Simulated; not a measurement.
# Band gap of BAs (honeycomb bilayer) from density functionals to GW

Aim: the gap of BAs (honeycomb bilayer) at several levels of theory on one structure, with the time that each takes.

Calculated with an electronic-structure code; density functionals, hybrids and G0W0, plane waves, PAW.

## (1) The structure

The cell holds 4 atoms: 2 B and 2 As. Cell: a = 3.371 Å, b = 3.371 Å, c = 30.500 Å, α = 90.0°, β = 90.0°, γ = 120.0°. Regions: layer 1 (BAs-hc), 2 atoms (1 B and 1 As); layer 2 (BAs-hc), 2 atoms (1 B and 1 As). Vacuum lies along c.

The structure was relaxed with PBE-D3(BJ). The runs that relaxed it are not among those shown. The Coulomb interaction is cut off across the vacuum.

The logs state that the PAW files were generated under PBE.

## (2) PBE on the 6×6×1 mesh

Levels along a band path and on the mesh show where this functional puts the band edges.

This step: DFT, PBE, plane waves, PAW; PAW set soft_1.

The input, input.yaml:

```yaml
crystal:
  lattice:
    - [3.371343881, 0.0, 0.0]
    - [-1.6856719405, 2.9196694459, 0.0]
    - [0.0, 0.0, 30.5]
  atoms:
    - { symbol: B, position: [0.3333333333, 0.6666666667, 0.4413039236] }
    - { symbol: As, position: [0.6666666667, 0.3333333333, 0.4398083649] }
    - { symbol: B, position: [0.0, 0.0, 0.5601916351] }
    - { symbol: As, position: [0.3333333333, 0.6666666667, 0.5584860113] }
  periodic: [true, true, false]
kpoints:
  mp_grid: { grid: [6, 6, 1] }
  band_path:
    path:
      - [0, 0, 0]
      - [0.5, 0, 0]
      - [0.3333333333333, 0.3333333333333, 0]
      - [0, 0, 0]
    npoints: 10
hamiltonian:
  xc: pbe
  pseudopotentials: { kind: paw, paw: { folder: soft_1 } }
scf:
  occupations: { method: fermi_dirac, width: 0.02 }
  n_extra_bands: 5
output:
  eigenvalues: true
  write_density: true
  write_potential: true
  elf: true
  volumetric_format: npy
```

Launch:

```bash
$ dft run input.yaml --threads 4 --pin off --max-ram 17510MiB --backend cpu --events-out ev --progress --plain --runs-dir out
```

Numbers of over 12 decimals in the logs are rounded to 6 here.

What it wrote:

```text
scf.n_extra_bands = 5 over 18 filled bands (N_el = 36.0): the run solves 23 bands
Engine: dft, aarch64-unknown-linux-gnu
Pseudopotentials: kind: paw
Pseudopotential: B, paw, valence charge 3, recommended cutoff 420 eV (normal), soft_1/B.paw
Pseudopotential: As, paw, valence charge 15, recommended cutoff 420 eV (normal), soft_1/As.paw
Functional definition: PBE
  parameter kappa = 0.804
  parameter beta = 0.066725
  exchange = pbe_x(kappa = kappa, mu = beta*pi^2/3)
  correlation = pbe_c(beta = beta)
Crystal: 4 atoms, lattice volume = 300.218 Å³
Basis set: ecut = 420 eV, 5897 PW (Γ)
Bands: 23, of which v1, the nominal top of the filled ones, is band 18 counted from 1 (17 counted from 0)
Symmetry: 6 space group operations
Space group: P3m1 (ITA 156), of the structure as read, at distance tolerance 6.7e-5 Å
k-points: 7 of 36 (time reversal used)
Non-local potential: B, projectors of the file, l = 0: 2, l = 1: 2, l = 2: 1
Non-local potential: As, projectors of the file, l = 0: 2, l = 1: 2, l = 2: 3, l = 3: 1
PAW form: soft (Blöchl's): semilocal exchange-correlation on the pseudo side does not see the compensation charge
PAW one-centre angular grid: B, 110 points (default); XC on 64 Gauss nodes
PAW one-centre angular grid: As, 590 points (default); XC on 64 Gauss nodes
Initial density: superposition of atomic densities (neutral atoms: chi_scale 0, normalization atom)
Initial wavefunctions: pseudopotential atomic-orbital guess
Functional: x = pbe(κ = 0.804, μ = 0.219515), c = pbe(β = 0.066725)
SCF iter   1: F=—  HF=-10023.929021 eV  |F-HF|=—  |Δ(HF+E_count)|=         —  Δρ=3.38e-2  dr2=4.88e0  ethr=3.10e-3  ⟨swp⟩=11.3  Hψ=1085  notcnv=0
preconditioner: auto → LDOS  [insulator: Δε(μ)=0.162 eV  Ē_g=10.416 eV  σ=0.020 eV  W_gap=0.97  n_scr=18 (ndim 8)  ℏωp=8.6 eV  f_vac=0.730  D(μ)=0.19/eV (n_scr^D=2)  ε∞_Penn≈1.7  β→1.0]
SCF iter   2: F=—  HF=-10024.687562 eV  |F-HF|=—  |Δ(HF+E_count)|=   7.59e-1  Δρ=3.56e-2  dr2=6.16e0  ethr=3.10e-3  ⟨swp⟩=5.3  Hψ=455  notcnv=0  defer=6
preconditioner: auto → Resta (q_TF=auto, 1.916 Å⁻¹)  ε∞=1.7  [insulator: Δε(μ)=1.112 eV  Ē_g=9.957 eV  σ=0.020 eV  W_gap=1.00  n_scr=18 (ndim 8)  ℏωp=8.6 eV  f_vac=0.744  D(μ)=0.00/eV (n_scr^D=0)  ε∞_Penn≈1.7  vacuum switching on, ρ_ref=7.2e-3 e/Å³  β→0.5]
SCF iter   3: F=—  HF=-10022.687011 eV  |F-HF|=—  |Δ(HF+E_count)|=    2.00e0  Δρ=6.95e-3  dr2=2.49e-1  ethr=3.10e-3  ⟨swp⟩=4.4  Hψ=385  notcnv=0  defer=6
SCF iter   4: F=—  HF=-10022.660627 eV  |F-HF|=—  |Δ(HF+E_count)|=   2.64e-2  Δρ=3.19e-3  dr2=1.23e-1  ethr=6.92e-4  ⟨swp⟩=3.7  Hψ=343  notcnv=0  defer=7
SCF iter   5: F=—  HF=-10022.646680 eV  |F-HF|=—  |Δ(HF+E_count)|=   1.39e-2  Δρ=1.24e-3  dr2=1.05e-2  ethr=3.41e-4  ⟨swp⟩=3.9  Hψ=316  notcnv=0  defer=6
SCF iter   6: F=—  HF=-10022.645156 eV  |F-HF|=—  |Δ(HF+E_count)|=   1.52e-3  Δρ=5.14e-4  dr2=2.22e-3  ethr=2.93e-5  ⟨swp⟩=3.1  Hψ=298  notcnv=0  defer=6
SCF iter   7: F=—  HF=-10022.644776 eV  |F-HF|=—  |Δ(HF+E_count)|=   3.80e-4  Δρ=1.66e-4  dr2=2.12e-4  ethr=6.16e-6  ⟨swp⟩=2.6  Hψ=238  notcnv=0  defer=6
SCF iter   8: F=—  HF=-10022.644763 eV  |F-HF|=—  |Δ(HF+E_count)|=   1.31e-5  Δρ=4.46e-5  dr2=1.63e-5  ethr=5.90e-7  ⟨swp⟩=3.3  Hψ=283  notcnv=0  defer=6
SCF iter   9: F=—  HF=-10022.644762 eV  |F-HF|=—  |Δ(HF+E_count)|=   6.68e-7  Δρ=1.36e-5  dr2=1.94e-6  ethr=4.52e-8  ⟨swp⟩=3.9  Hψ=338  notcnv=0  defer=6
SCF iter  10: F=—  HF=-10022.644762 eV  |F-HF|=—  |Δ(HF+E_count)|=   7.19e-8  Δρ=5.72e-6  dr2=1.53e-7  ethr=5.39e-9  ⟨swp⟩=2.6  Hψ=209  notcnv=0  defer=6
SCF iter  11: F=-10022.644762 eV  HF=-10022.644762 eV  |F-HF|=2.27e-9  |Δ(HF+E_count)|=   9.35e-9  Δρ=1.17e-6  dr2=5.72e-9  ethr=2.78e-10  ⟨swp⟩=14.3  Hψ=777  notcnv=0
SCF 1 converged in 11 iterations: F = -10022.644762 eV  dr2 = 5.72e-9
[...]
NSCF: frozen V_eff on 31 k-points
WARN: The output density's exchange-correlation potential varies sharply where the density is thin. Do not read a vacuum level from v_tot or v_xc, or from such a field of the output density. On a cell that repeats whose density bears no net charge and no dipole along the vacuum's axis use v_es (v_loc + v_h of the components); under efield.dipole_correction with no amplitude use v_es + v_field, which holds any externa [...]
SCF converged after 11 iterations
Free energy (F): -10022.644762 eV
Harris-Foulkes:  -10022.644762 eV  (|F-HF|=2.27e-9)
Internal energy: -10022.644762 eV  (E = F + TS)
E sigma→0 (E₀):  -10022.644762 eV
Entropy (-TS):   -0.000000 eV (-0.000 meV/atom)
Fermi energy:    -4.616904 eV
--- Per-component energies (eV) ---
  E_band       = -985.083733
  E_kinetic    = 289.471786
  E_local      = -69912.492503  (includes V_loc(G=0)·N_el)
  E_nonlocal   = -768.150642
  E_hartree    = 34929.460951
  E_xc         = -203.856154
  E_vxc        = -221.260566  (∫ρ·V_xc dr)
  E_paw        = -4184.404869  (= ΣΔE_a)
  E_vpaw       = -231.571649  (= ΣTr[D̂ρ^β])
  E_aug_tail   = 0.000002  (compensation charges beyond the density's cutoff)
  E_ewald      = 29827.326667
  E_smearing   = -0.000000  (= −TS)
  E_closure    = 0.000000  (closes the sum)
  Σ components = -10022.644762   (vs F -10022.644762, Δ=0.00e0)
--- Band table (eV; the first three rows and the last of 7) ---
  k-point 0: bands = [... 14 lower, -6.5882, -6.5882, -6.3188, -6.3188, -1.2925 (-1.2926°), -1.1478 (-1.1480°), -0.9049 (-0.9050°), -0.5522, ... 1 higher]
  k-point 1: bands = [... 14 lower, -8.3274, -7.7345, -7.2988, -7.0187, -1.4128 (-1.4128°), -1.0708 (-1.0707°), -0.7283 (-0.7285°), -0.1144, ... 1 higher]
  k-point 2: bands = [... 14 lower, -8.2924, -8.0052, -7.8730, -6.5679, -2.3483, -2.1023, -1.7948, -1.1888, ... 1 higher]
  k-point 6: bands = [... 14 lower, -11.1016, -10.8319, -5.4007, -4.8771, -4.3567, -3.7359, 1.1884, 1.6420, ... 1 higher]
  ° read free of the cell's end (the report's vacuum.weakly_bound_levels)
```

Elapsed: 4.5 s, on 4 threads of Arm Neoverse V1, shared host; peak memory 0.56 GiB; 17 s of CPU time.

This step gave:

```
filled bands                    : 18
gap                             : 0.5204 eV
valence top at                  : K
conduction bottom at            : K
least direct gap                : 0.5204 eV
cell height                     : 30.50 Å
thickness between outer atoms   : 3.672 Å
ionisation potential (top face) : 4.753 eV
electron affinity (top face)    : 4.232 eV
```

Over mesh and path the gap is 0.520 eV, direct, at k = (0.333, 0.333, 0.000). The program's warnings for this run: xc potential rough in thin density.

## (3) PBE+SOC on the 6×6×1 mesh

This run has two-component orbitals with spin-orbit coupling.

This step: DFT, PBE with spin-orbit coupling, plane waves, PAW; PAW set soft_1.

The input, input.yaml:

```yaml
crystal:
  lattice:
    - [3.371343881, 0.0, 0.0]
    - [-1.6856719405, 2.9196694459, 0.0]
    - [0.0, 0.0, 30.5]
  atoms:
    - { symbol: B, position: [0.3333333333, 0.6666666667, 0.4413039236] }
    - { symbol: As, position: [0.6666666667, 0.3333333333, 0.4398083649] }
    - { symbol: B, position: [0.0, 0.0, 0.5601916351] }
    - { symbol: As, position: [0.3333333333, 0.6666666667, 0.5584860113] }
  periodic: [true, true, false]
kpoints:
  mp_grid: { grid: [6, 6, 1] }
  band_path:
    path: [[0.0, 0.0, 0.0], [0.5, 0.0, 0.0], [0.3333333333, 0.3333333333, 0.0]]
    npoints: 1
hamiltonian:
  xc: pbe
  pseudopotentials: { kind: paw_fr, paw: { folder: soft_1 } }
scf:
  occupations: { method: fermi_dirac, width: 0.02 }
  n_extra_bands: 10
magnetization:
  noncollinear: true
  spin_orbit: true
output:
  eigenvalues: true
```

What it wrote:

```text
[...]
non-collinear run that drives no moment, with spin-orbit: no starting moment large enough to seed its density (crystal.atoms[].spin), no starting occupations that ask for one, no magnetisation constraint and no magnetic field, so the semilocal B_xc is pinned to zero
Crystal: 4 atoms, lattice volume = 300.218 Å³
Basis set: ecut = 420 eV, 5897 PW (Γ)
Bands: 46, of which v1, the nominal top of the filled ones, is band 36 counted from 1 (35 counted from 0)
Symmetry: 6 space group operations + 6 with time reversal
[...]
k-points: 7 of 36 (time reversal used)
Projection manifold: j_resolved (fully-relativistic pseudo-atomic orbitals)
[...]
SCF iter   1: F=—  HF=-10024.180335 eV  |F-HF|=—  |Δ(HF+E_count)|=         —  Δρ=3.37e-2  dr2=4.84e0  dr2_m=0.00e0 (ungated)  ethr=3.10e-3  |M|=0.00e0 ∫|m|=0.00e0 μB  |m|>n=0.0e0 m-floor=0.0e0 τ_xc=0.0e0  β_m=1.00  ⟨swp⟩=22.4  Hψ=2538  notcnv=0
[...]
site 2: m = (+0.0000, +0.0000, +0.0000) μB, |m| = 0.0000 μB  (R = 0.80 Å)
  site 3: m = (+0.0000, +0.0000, +0.0000) μB, |m| = 0.0000 μB  (R = 0.80 Å)
Free energy (F): -10022.897372 eV
[...]
Internal energy: -10022.897372 eV  (E = F + TS)
E sigma→0 (E₀):  -10022.897372 eV
Entropy (-TS):   -0.000000 eV (-0.000 meV/atom)
Fermi energy:    -4.617072 eV
[...]
--- Band table (eV; the first three rows and the last of 7) ---
  k-point 0: bands = [... 32 lower, -6.3906, -6.3906, -6.2472, -6.2472, -1.2913 (-1.2913°), -1.2913 (-1.2913°), -1.1467 (-1.1469°), -1.1467 (-1.1469°), ... 6 higher]
  k-point 1: bands = [... 32 lower, -7.2938, -7.2929, -7.0133, -7.0132, -1.4131 (-1.4131°), -1.4106 (-1.4106°), -1.0703 (-1.0703°), -1.0691 (-1.0691°), ... 6 higher]
  k-point 2: bands = [... 32 lower, -7.8613, -7.8589, -6.5659, -6.5651, -2.3599, -2.3359, -2.1064, -2.0965, ... 6 higher]
  k-point 6: bands = [... 32 lower, -5.4013, -5.4011, -4.8791, -4.8765, -4.3578, -4.3549, -3.7370, -3.7349, ... 6 higher]
  ° read free of the cell's end (the report's vacuum.weakly_bound_levels)
[key lines of the parts left out:]
SCF converged after 10 iterations
Magnetization: |M| = 0.0000 μB,  M = (+0.0000, +0.0000, +0.0000) μB
```

The job ended after 15 s (4 threads; peak memory 1.4 GiB).

Numbers from this step:

| Item | Value |
| --- | --- |
| gap | 0.5187 eV |
| valence top at | K |
| conduction bottom at | K |
| least direct gap | 0.5187 eV |
| cell height | 30.50 Å |
| thickness between outer atoms | 3.672 Å |
| ionisation potential (top face) | 4.752 eV |
| electron affinity (top face) | 4.233 eV |

Over mesh and listed points the gap is 0.519 eV, direct, at k = (0.333, 0.333, 0.000). PBE+SOC against PBE: 0.519 − 0.520 = −0.001 eV, with the same mesh, set of files (read in its fully relativistic form for the spin-orbit run) and cutoff, and both edges at the same k points. The spin-orbit run sees mesh and listed points alone, so its gap is an upper bound: the coupling can move an edge off these points, the more so as this crystal has no centre of inversion, and the change over the zone, its sign included where it is small, is not known.

## (4) HSE06 on the 6×6×1 mesh

HSE06 mixes in a quarter of exact exchange at short range.

This step: DFT, HSE06, plane waves, PAW; PAW set soft_1.

input.yaml, the sections that differ from step 3:

```yaml
hamiltonian:
  xc: hse06
  pseudopotentials: { kind: paw, paw: { folder: soft_1 } }
scf:
  occupations: { method: fixed }
  n_extra_bands: 5
# crystal, kpoints, output: as in step 3
# magnetization: removed
```

What it wrote:

```text
[...]
davidson cushion auto → on  (no smearing: the cushion is to keep the highest requested band from converging to the state above it; pin scf.eigensolver.cushion to override)
Crystal: 4 atoms, lattice volume = 300.218 Å³
Basis set: ecut = 420 eV, 5897 PW (Γ)
Bands: 23, of which v1, the nominal top of the filled ones, is band 18 counted from 1 (17 counted from 0)
Symmetry: 6 space group operations
[...]
k-points: 7 of 36 (time reversal used)
[...]
k-point 0: bands = [... 14 lower, -7.2691, -7.2691, -6.9991, -6.9991, -1.0758, -0.5946, -0.4675, -0.2322, ... 1 higher]
  k-point 1: bands = [... 14 lower, -9.1504, -8.4663, -8.0293, -7.7467, -0.9498, -0.6317, -0.5353, 0.0229, ... 1 higher]
  k-point 2: bands = [... 14 lower, -9.1140, -8.8227, -8.5717, -7.1071, -1.9999, -1.7564, -1.4013, -0.7408, ... 1 higher]
  k-point 6: bands = [... 14 lower, -12.1537, -11.8840, -5.6965, -5.2094, -4.2693, -3.6246, 1.5386, 1.9317, ... 1 higher]
  the weakly bound empty levels are not read free of the cell's end (exact_exchange)
[key lines of the parts left out:]
Free energy (F): -10025.200292 eV
Fermi energy:    -5.209421 eV
```

The job ended after 68 s (4 threads; peak memory 3.7 GiB; 4.3 min of CPU time).

This step gave:

```
gap                             : 0.9401 eV
valence top at                  : K
conduction bottom at            : K
least direct gap                : 0.9401 eV
ionisation potential (top face) : 5.077 eV
electron affinity (top face)    : 4.137 eV
exact-exchange fraction         : 0.25
```

Over mesh and listed points the gap is 0.940 eV, direct, at k = (0.333, 0.333, 0.000). HSE06 against PBE: 0.940 − 0.520 = +0.420 eV, with the same mesh, files and cutoff, and both edges at the same k points.

## (5) G0W0@PBE, 6×6×1 mesh, 442 empty bands, screening to 75 eV, PAW set soft_1 files

G0W0 replaces the xc potential by a self-energy built once from the orbitals of the start. Levels are corrected in the window of bands that the input names, at points of the mesh.

This step: G0W0 on PBE, plane waves, PAW; PAW set soft_1.

Changes to input.yaml since step 4:

```diff
@@ -13,7 +13,4 @@
   mp_grid: { grid: [6, 6, 1] }
-  band_path:
-    path: [[0.0, 0.0, 0.0], [0.5, 0.0, 0.0], [0.3333333333, 0.3333333333, 0.0]]
-    npoints: 1
 hamiltonian:
-  xc: hse06
+  xc: pbe
   pseudopotentials: { kind: paw, paw: { folder: soft_1 } }
@@ -21,4 +18,8 @@
   occupations: { method: fixed }
-  n_extra_bands: 5
-output:
-  eigenvalues: true
+  convergence: { dr2_threshold: 1.0e-10 }
+gw:
+  n_empty_bands: 442
+  ecut_chi: 75.0
+  qp_bands: [v2, c2]
+  qp_kpoints: band_edges
+  screening: { model: contour_deformation }
```

What it wrote:

```text
[...]
Crystal: 4 atoms, lattice volume = 300.218 Å³
Basis set: ecut = 420 eV, 5897 PW (Γ)
Bands: 22, of which v1, the nominal top of the filled ones, is band 18 counted from 1 (17 counted from 0)
Symmetry: 6 space group operations
[...]
k-points: 7 of 36 (time reversal used)
[...]
3    18     -5.7607   -13.3878     1.0648   -12.0278  0.6453    -6.0715    -6.0560  root
[...]
6    17     -5.4008   -12.8815     0.4389   -12.2048  0.6598    -5.6472    -5.6386  root
     6    18     -4.8771   -13.6869     0.6950   -12.6986  0.6593    -5.1853    -5.1703  root
     6    19     -4.3568    -7.8016    -3.1144   -11.0913  0.6506    -4.1774    -4.1815  root
     6    20     -3.7359    -8.6604    -3.1005   -11.9229  0.6548    -3.5706    -3.5740  root
[key lines of the parts left out:]
SCF converged after 12 iterations
Free energy (F): -10022.644762 eV
Fermi energy:    -4.877061 eV
```

It took 4.4 min on 4 threads; peak memory 4.1 GiB; 17 min of CPU time.

This step gave:

| Quantity | Value |
| --- | --- |
| bands summed | 460 |
| plane waves in the screening matrix | 469 |
| G0W0 gap over the corrected points | 0.9888 eV |
| k of the valence top | 0.3333, 0.3333, 0 |
| k of the conduction bottom | 0.3333, 0.3333, 0 |
| starting gap on the mesh | 0.5203 eV |
| Z at the valence top | 0.6593 |
| Z at the conduction bottom | 0.6506 |
| least direct G0W0 gap over the corrected points | 0.9888 eV |

Over 5 of 7 irreducible mesh points the G0W0 gap is 0.989 eV, direct, at k = (0.333, 0.333, 0.000). The PBE gap of this run on the mesh is 0.520 eV. The two states that bound the G0W0 gap lie that far apart at the start, so the correction of the gap is 0.989 − 0.520 = +0.469 eV. The program marks 2 of the 20 corrected levels as in doubt (Σc rises), neither edge state among them.

(Continued in part 2 of 2.)

[Paths, hosts, dates, memory and timing lines, banners, echoed tables and standing remarks are left out of the program output.]

[Logs are printed without paths, hosts, clocks, repeated set-up lines and the standing remarks that a program may print on its own settings, such as how far it seeks lower states.]

[Runs of the session that timed out or met a known fault of the program may be left out.]

[Cells called generated may have been cut or substituted from an entry of the Crystallography Open Database or the Materials Project.]

[Hosts, paths, dates, database ids (printed as entryN), source tags and the programs' standing remarks are cut or masked in the printed files.]
